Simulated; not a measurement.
Computed results, one entry a study.

## Ni(111) / 6.5 Å vacuum / Ni(111) under bias

The cell holds 24 atoms: 24 Ni. Its edges and angles: a = 2.492 Å, b = 2.492 Å, c = 65.261 Å, α = 90.0°, β = 90.0°, γ = 120.0°. It derives from Ni. Regions: left lead, 12 atoms (12 Ni); right lead, 12 atoms (12 Ni). Vacuum lies along c.

| Property | Result |
| --- | --- |
| method | plane-wave DFT, PBE, PAW files, collinear spin; density and current solved under bias between two reservoirs (Landauer), atoms on ideal sites (and 1 further level or step) |
| program | unnamed code |
| settings of one run | cutoff 420 eV, 9×9×1 k-mesh, Fermi-Dirac occupations, smearing width 0.1 eV, left face Ni(111), right face Ni(111), gap 6.5 A, plane to plane, alignment antiparallel, starting moments on Ni, summing to 0 μB |
| cost | 2 runs, 66 min in all on 4 threads of Arm Neoverse V2, shared host (the runs of this entry) |
| notes | The run is spin-polarised, with a total moment of 0.00 μB a cell (absolute 16.59). The program’s warnings: xc potential rough in thin density. The magnetoresistance goes from 7.5 % at zero bias to -9.8 % at the largest bias, changing sign. The currents move by up to 25 % on the half mesh, as much as that, so neither its size nor its sign is settled. Spin flips, magnons and disorder, which lower it in experiments, are absent. One magnetic start was tried for each arrangement, and the two spins conduct in parallel without mixing. |
| conductance at 0 V, parallel moments | 2.3e12 S/m² |
| current density at 0.2 V, parallel moments | 4.39e11 A/m² |
| current density at 0.5 V, parallel moments | 1.35e12 A/m² |
| current density at 1 V, parallel moments | 2.91e12 A/m² |
| voltage drop at 1 V, parallel moments | 0.999 V |
| tunnel magnetoresistance (at zero bias) | 7.48 % |
| tunnel magnetoresistance (of the current at 0.2 V) | 3.50 % |
| tunnel magnetoresistance (of the current at 0.5 V) | -0.359 % |
| tunnel magnetoresistance (of the current at 1 V) | -9.78 % |

With parallel moments the junction passes 2.9e12 A/m² at 1 V and has a conductance of 2.3e12 S/m² at 0 V; the magnetoresistance at zero bias is 7.5 %. With 0.0016 G0 per surface cell the junction is in the tunnelling regime.

[Hosts, paths, dates, database ids (printed as entryN), source tags and the programs' standing remarks are cut or masked in the printed files.]
